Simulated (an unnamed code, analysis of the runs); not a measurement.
# Scatterers in a linear Pt chain, part 3 of 6

Aim: how strongly do single defects scatter electrons in this chain?

unnamed code; DFT LDA, plane waves, PAW; relaxation of a chain's period (the session's first sound run).

So far. Step 3 (The wire at its relaxed period): At the computed energy nearest the Fermi level there are 4 channels a spin, and the thermal average gives 4.00 G₀. Step 4 (Relaxing the junction, k-mesh 1×1×3): The largest force component on a free atom ends at 0.014 eV/Å, under the limit of 0.03. The first Hg ends nearest to Pt at 2.32 Å and Pt at 2.32 Å.

**5. The open system, k-mesh 1×1×5**

This step: DFT LDA, plane waves, PAW; transmission of a junction in a chain (unnamed code).

The cell is now read as a scatterer between two semi-infinite leads, named by two sites one period apart. The scattering states in its self-consistent potential are matched to the leads' states at each energy. One point across is taken, as for a wire in vacuum.

input.yaml

```yaml
crystal:
  lattice:
    - [7.5, 0.0, 0.0]
    - [0.0, 7.5, 0.0]
    - [0.0, 0.0, 29.7941043202]
  atoms:
    - { symbol: Pt, position: [0.5, 0.5, 0.0] }
    - { symbol: Pt, position: [0.5, 0.5, 0.077294859] }
    - { symbol: Pt, position: [0.5, 0.5, 0.154589719] }
    - { symbol: Pt, position: [0.5, 0.5, 0.231884578] }
    - { symbol: Pt, position: [0.5, 0.5, 0.3053267185] }
    - { symbol: Hg, position: [0.5, 0.5, 0.3832588045] }
    - { symbol: Pt, position: [0.5, 0.5, 0.460980307] }
    - { symbol: Pt, position: [0.5, 0.5, 0.5352659282] }
    - { symbol: Hg, position: [0.5, 0.5, 0.6130404289] }
    - { symbol: Pt, position: [0.5, 0.5, 0.690820563] }
    - { symbol: Pt, position: [0.5, 0.5, 0.768115422] }
    - { symbol: Pt, position: [0.5, 0.5, 0.845410281] }
    - { symbol: Pt, position: [0.5, 0.5, 0.922705141] }
kpoints:
  mp_grid: { grid: [1, 1, 5] }
scf:
  occupations: { method: fermi_dirac, width: 0.05 }
hamiltonian:
  xc: lda
output:
  transmission:
    e_range: [-2, 2]
    de: 0.035
    kmesh: [1, 1]
    reduced_basis: true
    leads: [[12, 0]]
  dos: { projected: true, e_range: [-4, 3] }
  write_potential: true
  write_density: true
  volumetric_format: npy
  elf: true
```

Launch:

```bash
dft run input.yaml --threads 4 --pin off --max-ram 8192MiB --backend cpu --events-out ev --progress --plain --runs-dir out
```

Numbers of over 12 decimals in the logs are rounded to 6 here.

What it wrote:

```text
[...]
Crystal: 13 atoms, lattice volume = 1675.918 Å³
Basis set: ecut = 420 eV, 32787 PW (Γ)
Bands: 143, of which v1, the nominal top of the filled ones, is band 119 counted from 1 (118 counted from 0)
Symmetry: 8 space group operations
[...]
k-points: 3 of 5 (time reversal used)
[...]
SCF iter   1: F=—  HF=-161698.667157 eV  |F-HF|=—  |Δ(HF+E_count)|=         —  Δρ=1.22e-2  dr2=2.52e1  ethr=1.77e-3  ⟨swp⟩=7.3  Hψ=1590  notcnv=0  defer=14
[...]
SCF iter  14: F=-161698.407062 eV  HF=-161698.407062 eV  |F-HF|=3.37e-8  |Δ(HF+E_count)|=   3.49e-9  Δρ=9.21e-7  dr2=3.86e-8  ethr=4.20e-11  ⟨swp⟩=24.7  Hψ=1321  notcnv=0
the search or the solves at the SCF's close seem to have found levels that the self-consistency loop had missed (the run counts 1). By its estimate they hold under 1e-12 electrons; where the run keeps them, the occupations were computed again with them
SCF 1 converged in 14 iterations: F = -161698.407062 eV  dr2 = 3.86e-8
[...]
transmission: 37 of 222 steps passed
transmission: 74 of 222 steps passed
[...]
transmission: 222 of 222 steps passed
SCF converged after 14 iterations
Free energy (F): -161698.407062 eV
[...]
Internal energy: -161698.224590 eV  (E = F + TS)
E sigma→0 (E₀):  -161698.315826 eV
Entropy (-TS):   -0.182472 eV (-14.036 meV/atom)
Fermi energy:    -2.736196 eV
[...]
--- Band table (eV) ---
  k-point 0: bands = [... 115 lower, -2.9434, -2.8749, -2.7618, -2.7618, -2.7371, -2.6527, -2.6099, -2.6099, ... 20 higher]
  k-point 1: bands = [... 115 lower, -3.1171, -2.8916, -2.8916, -2.8120, -2.6767, -2.5163, -2.5002, -2.5002, ... 20 higher]
  k-point 2: bands = [... 115 lower, -3.1877, -3.0598, -3.0598, -2.7707, -2.7026, -2.4460, -2.3922, -2.3922, ... 20 higher]
--- Transmission ---
  basis      : 497 plane waves across, 37 finite elements along
  points     : 1, standing for a mesh of 1 x 1
[...]
crystal 0  : Pt1, at the sites [12, 0], period 2.3029 Å, over 18.42 Å; its Hamiltonian steps by up to 58.6 meV: too much for a lead, lay more layers or, if its atoms are ordered, name the step of that order
[...]
filled         : 13.1 meV over the level at which it is neutral
    channels       : 4.000000e0 a spin
[...]
junction   : crystal 0 to crystal 0, -0.45 to 27.04 Å
    transmission   : 2.719883e0 a spin
    error estimate : 5.203522e-4 a spin from the reduction of the transverse basis, at the most 6.614568e-4 at -0.495000 eV
    conductance    : 3.6992e14 S/m² at 300 K (3.6935e14 on every other energy)
    error estimate : 0.2 % from the energy spacing and 0.0 % from band edges of the leads and from resonances (wavevectors taken as independent; lower de), 0.0 % from the reduction of the transverse basis, 14.9 % from the steps of its leads' Hamiltonians or their offsets (lay more layers), 1.6 % from the distance to neutral
    resistance     : 8.8834e-4 Ω µm² beyond half of each lead's own
```

The job ended after 30 s (4 threads of Intel Xeon 6975P-C (Granite Rapids), shared host; peak memory 3.2 GiB).

Numbers from this step:

* energy at zero smearing: -161698.3158 eV
* transmission at the energy nearest the Fermi level, one spin: 2.720
* step of the lead's Hamiltonian: 58.6 meV
* conductance of the junction: 2.686 G₀

Table of transmission, one spin by energy, zero at the Fermi level:

```
energy (eV)  transmission, one spin
     -2.000                   0.702
     -1.895                   0.510
     -1.790                   0.412
     -1.685                   0.315
     -1.615                   0.245
     -1.510                   0.165
     -1.405                   0.298
     -1.300                   0.682
     -1.195                   0.971
     -1.090                    1.11
     -0.985                    1.19
     -0.915                    1.25
     -0.810                    1.35
     -0.705                    1.51
     -0.600                    1.75
     -0.495                    2.09
     -0.390                    2.49
     -0.285                    2.85
     -0.215                    2.98
     -0.180                    3.00
     -0.110                    2.97
     -0.005                    2.72
      0.100                    2.32
      0.205                    1.97
      0.310                    1.68
      0.415                    1.46
      0.485                    1.35
      0.590                    1.22
      0.695                    1.14
      0.800                    1.08
      0.905                    1.04
      1.010                    1.00
      1.115                   0.997
      1.185                   0.997
      1.290                   0.996
      1.395                   0.995
      1.500                   0.994
      1.605                   0.994
      1.710                   0.993
      1.815                   0.993
      1.885                   0.993
```

Table of open channels of the lead, one spin by energy, zero at the Fermi level:

```
energy (eV)  open channels of the lead, one spin
     -2.000                                    4
     -1.790                                    4
     -1.615                                    6
     -1.405                                    6
     -1.195                                    6
     -0.985                                    6
     -0.810                                    6
     -0.600                                    6
     -0.390                                    4
     -0.215                                    4
     -0.005                                    4
      0.205                                    4
      0.415                                    3
      0.590                                    3
      0.800                                    3
      1.010                                    3
      1.185                                    1
      1.395                                    1
      1.605                                    1
      1.815                                    1
```

Projected DOS an atom over height of the atomic layer and energy from the Fermi level. Layers: Pt Pt Pt Pt Pt Hg Pt Pt Hg Pt Pt Pt Pt (hydrogen named only where alone); broadened by a Gaussian of 0.15 eV, since few k-points sample the long cell.

Values in states/eV, 22 rows by 13 columns, each cell a mean:
```
0.12 0.13 0.14 0.12 0.12 0.08 0.12 0.13 0.09 0.12 0.12 0.14 0.13
0.34 0.34 0.29 0.23 0.20 0.10 0.16 0.16 0.10 0.19 0.23 0.29 0.33
1.50 1.38 1.05 0.74 0.48 0.09 0.22 0.21 0.08 0.41 0.69 1.00 1.32
1.33 1.25 1.03 0.80 0.57 0.12 0.37 0.36 0.12 0.53 0.78 0.99 1.21
1.08 1.20 1.39 1.53 1.28 0.21 1.20 1.20 0.21 1.28 1.57 1.47 1.25
1.09 1.24 1.68 2.14 1.84 0.28 2.70 2.73 0.29 1.86 2.16 1.77 1.33
1.17 1.03 1.13 1.43 1.27 0.27 4.34 4.44 0.30 1.57 1.51 1.20 1.06
3.05 2.54 1.78 1.91 2.33 0.20 6.28 6.45 0.23 4.70 2.80 1.90 2.29
5.18 4.14 2.85 4.18 5.68 0.17 3.78 3.84 0.18 7.74 4.04 2.76 3.91
3.22 3.48 2.68 2.83 5.22 0.14 1.52 1.53 0.14 4.39 2.05 3.43 3.39
2.99 2.56 4.28 0.84 3.32 0.13 4.42 4.33 0.13 3.46 2.95 3.22 3.02
3.17 5.22 3.92 1.77 3.63 0.14 5.11 4.95 0.16 3.81 4.62 2.88 4.77
3.81 5.20 2.99 4.57 3.26 0.11 1.35 1.29 0.11 2.62 4.80 5.29 4.65
2.12 2.24 3.84 6.21 2.09 0.12 0.31 0.28 0.08 0.66 2.52 4.01 3.10
1.63 0.84 2.34 1.90 1.27 0.22 0.38 0.34 0.27 0.93 0.67 1.60 0.76
2.21 0.17 2.28 0.34 1.51 0.24 0.43 0.35 0.37 1.86 0.53 1.99 0.23
0.71 0.10 0.74 0.11 0.52 0.13 0.23 0.20 0.20 0.63 0.24 0.64 0.15
0.20 0.69 0.53 0.38 0.46 0.38 0.80 0.83 0.32 0.46 0.81 0.15 0.92
0.38 1.34 1.12 0.65 0.92 0.69 2.49 2.57 0.59 1.04 1.54 0.31 1.85
0.38 0.79 0.79 0.39 0.67 0.79 3.14 3.27 0.69 0.92 0.82 0.36 1.06
1.18 1.09 0.38 0.61 0.76 1.03 0.99 1.03 1.09 0.75 1.16 0.65 0.32
2.59 2.31 0.37 1.27 1.36 1.51 0.44 0.43 1.70 1.13 2.47 1.25 0.23
```
Columns: height of the atomic layer (Å) from 0 to 27.5; rows upwards: energy from the Fermi level (eV) from -3.98 to 1.47.

ELF in the ca plane at fractional y = 0.500, with atoms of Pt and Hg within 0.2 Å of it. It is the smooth field of the valence electrons, not physical close to the nuclei.

Ten even steps from '0' (0.00) to '9' (0.74), each cell a mean:
```
00000000000000000000000000000000000000000000
00000000000000000000000000000000000000000000
00000000000000000000000000000000000000000000
11000111100011100011100000000011100001110000
22111222211122211122211112211122221112221112
33222333322333322334322233322233332233332223
44333444433344433344433344433344433334443334
65444466444466544466533456543346643346653345
88544788644688744688743467653468864468874356
99645899744799854799853579854489984479985458
98644899744789854689853578754479974479974457
86444577544577644577643466643457754457764346
54443455444455434455433445443345543345543344
43333344333344333344432334432334433334433234
32212233222233221233221123221123321123322112
11111111111111110112110011100111111111111001
00000000000000000001000000000000000000000000
00000000000000000000000000000000000000000000
00000000000000000000000000000000000000000000
00000000000000000000000000000000000000000000
```
Columns run along c (16.0 Å, from fractional 0.08 to 0.61 of the cell), rows up along a (7.5 Å). Atoms in or near the plane, at fractional coordinates: Pt at (0.08, 0.50), Pt at (0.15, 0.50), Pt at (0.23, 0.50), Pt at (0.31, 0.50), Hg at (0.38, 0.50), Pt at (0.46, 0.50), Pt at (0.54, 0.50).

Electrostatic potential energy in the ca plane at fractional y = 0.500, with atoms of Pt and Hg within 0.2 Å of it. With pseudopotentials it is smooth inside the atoms' cores, unlike the true potential.

Ten even steps from '0' (-76 eV) to '9' (4 eV), each cell a mean:
```
99999999999999999999999999999999999999999999
99999999999999999999999999999999999999999999
99999999999999999999999999999999999999999999
99999999999999999999999999999999999999999999
99999999999999999999999999999999999999999999
99999999999999999999999999999999999999999999
99999999999999999999999998999999999999999999
56898756799865789865789865689876678876578986
01587301478410267410268633358731137741137853
00375000167200046200047433347610016610015743
00476100277300157300158533347620026620016753
34788533688633578633578754478853368863358874
88999888899888899988899987889988889988889998
99999999999999999999999999999999999999999999
99999999999999999999999999999999999999999999
99999999999999999999999999999999999999999999
99999999999999999999999999999999999999999999
99999999999999999999999999999999999999999999
99999999999999999999999999999999999999999999
99999999999999999999999999999999999999999999
```
Columns run along c (16.0 Å, from fractional 0.08 to 0.61 of the cell; values clipped at the 3rd and 97th percentile), rows up along a (7.5 Å). Atoms in or near the plane, at fractional coordinates: Pt at (0.08, 0.50), Pt at (0.15, 0.50), Pt at (0.23, 0.50), Pt at (0.31, 0.50), Hg at (0.38, 0.50), Pt at (0.46, 0.50), Pt at (0.54, 0.50).

Valence density in the ca plane at fractional y = 0.500, with atoms of Pt and Hg within 0.2 Å of it. It is the smooth field of the valence electrons, not physical close to the nuclei.

Ten steps, logarithmic in the rise over the least value, from '0' (0 e/Å³) to '9' (16 e/Å³), each cell a mean:
```
00000000000000000000000000000000000000000000
00000000000000000000000000000000000000000000
00000000000000000000000000000000000000000000
00000000000000000000000000000000000000000000
00000000000000000000000000000000000000000000
00000000000000000000000000000000000000000000
22111222111122211122211122211112211112221112
55322455422355432355422345532245542245542235
87534688643678744678743578853468864468864357
98645899754789854789854689974579975579985469
98645788744688754688753689864478874478875468
76433576533467533467532467643356753356753346
33212233211233322233321233321123322223322123
11100111100111110111100011110011110011110001
00000000000000000000000000000000000000000000
00000000000000000000000000000000000000000000
00000000000000000000000000000000000000000000
00000000000000000000000000000000000000000000
00000000000000000000000000000000000000000000
00000000000000000000000000000000000000000000
```
Columns run along c (16.0 Å, from fractional 0.08 to 0.61 of the cell), rows up along a (7.5 Å). Atoms in or near the plane, at fractional coordinates: Pt at (0.08, 0.50), Pt at (0.15, 0.50), Pt at (0.23, 0.50), Pt at (0.31, 0.50), Hg at (0.38, 0.50), Pt at (0.46, 0.50), Pt at (0.54, 0.50).

By hand: the program gives 3.6992 × 10^14 S/m² over the cell's cross-section of 56.25 Å² = 5.625 × 10^-19 m², so one cell conducts 2.081 × 10^-4 S. Divided by G0 = 2e²/h = 7.748 × 10^-5 S this is 2.69 G0, a resistance of 4.81 kΩ.

The conductance is 2.69 G₀, with 4 channels a spin open in the lead. The lead's Hamiltonian steps by 58.6 meV, which the program calls too much for a lead. The largest term of the program's error estimate is 15 %.

**6. Conductance and thermopower from T(E)**

This step: Landauer integrals over the computed T(E), interpolated linearly between its energies (analysis of the runs above).

Conductance and thermopower are moments of T(E) over the thermal window; sliding the window along E stands for a gate that leaves T(E) rigid.

This step gave:

```yaml
conductance_at_300_k_interpolated_from_t_e: 2.684 G₀
thermopower_at_300_k: 9.012 μV/K
lorenz_number_over_l0: 0.9812
```

T(E) held rigid; rough near sharp steps of T(E). Table of conductance at 300 K by shift of the leads' level:

shift of the leads' level (eV), conductance at 300 K (G₀) and a bar:
```
    -1.65       0.28 #
    -1.55       0.20 
    -1.45       0.23 
    -1.40       0.34 ##
    -1.30       0.67 #####
    -1.20       0.94 ########
    -1.10       1.09 ##########
    -1.05       1.14 ##########
    -0.95       1.22 ###########
    -0.85       1.31 ############
    -0.75       1.44 #############
    -0.65       1.63 ################
    -0.60       1.76 #################
    -0.50       2.08 ####################
    -0.40       2.45 ########################
    -0.30       2.79 ############################
    -0.20       2.97 ##############################
    -0.15       2.98 ##############################
    -0.05       2.83 ############################
     0.05       2.50 #########################
     0.15       2.15 #####################
     0.20       1.99 ###################
     0.30       1.71 ################
     0.40       1.49 ##############
     0.50       1.33 ############
     0.60       1.22 ###########
     0.65       1.17 ###########
     0.75       1.11 ##########
     0.85       1.06 #########
     0.95       1.02 #########
     1.05       1.00 #########
     1.10       1.00 #########
     1.20       1.00 #########
     1.30       1.00 #########
     1.40       1.00 #########
     1.45       0.99 #########
     1.55       0.99 #########
     1.65       0.99 #########
```

T(E) held rigid; rough near sharp steps of T(E). The thermopower at 300 K by shift of the leads' level:

```
shift of the leads' level (eV)  thermopower at 300 K (μV/K)
                          -1.6                         26.1
                          -1.4                        -57.1
                          -1.2                        -15.9
                          -1.0                        -4.97
                          -0.8                        -6.90
                          -0.6                        -11.4
                          -0.4                        -11.1
                          -0.2                        -1.71
                           0.0                         9.01
                           0.2                         11.4
                           0.4                         9.30
                           0.6                         5.69
                           0.8                         3.24
                           1.0                         1.64
                           1.2                       0.0731
                           1.4                       0.0543
                           1.6                       0.0320
```

The two levels move by half the bias each and T(E) is held rigid. Current from the zero-bias T(E) against bias:

```
bias (V)  current from the zero-bias T(E) (μA)
   0.000                                     0
   0.100                                  20.8
   0.200                                  41.3
   0.300                                  61.4
   0.400                                  81.0
   0.500                                  99.8
   0.600                                   118
   0.700                                   135
   0.800                                   150
   0.900                                   165
   1.000                                   179
   1.100                                   192
   1.200                                   204
   1.300                                   215
   1.400                                   225
   1.500                                   235
   1.600                                   245
   1.700                                   254
   1.800                                   264
   1.900                                   272
   2.000                                   281
```

By hand, Mott's formula: S = −(π²k²T/3e) d ln T/dE, and π²k²T/3e = 7.33 μV/K × eV at 300 K. The computed T is 2.91 at -0.075 eV and 2.45 at +0.065 eV, so d ln T/dE ≈ -1.25 per eV and S ≈ 9.16 μV/K, against 9.01 from the integrals.

The thermopower is 9.01 μV/K. The Lorenz ratio is 0.98, where the Wiedemann-Franz law gives 1. Moving the level by up to 0.1 eV either way gives 3.5 to 11 μV/K.

[end of part 3 of 6]

[Logs are printed without paths, hosts, clocks, repeated set-up lines and the standing remarks that a program may print on its own settings, such as how far it seeks lower states.]

[Hosts, paths, dates, database ids (printed as entryN), source tags and the programs' standing remarks are cut or masked in the printed files.]
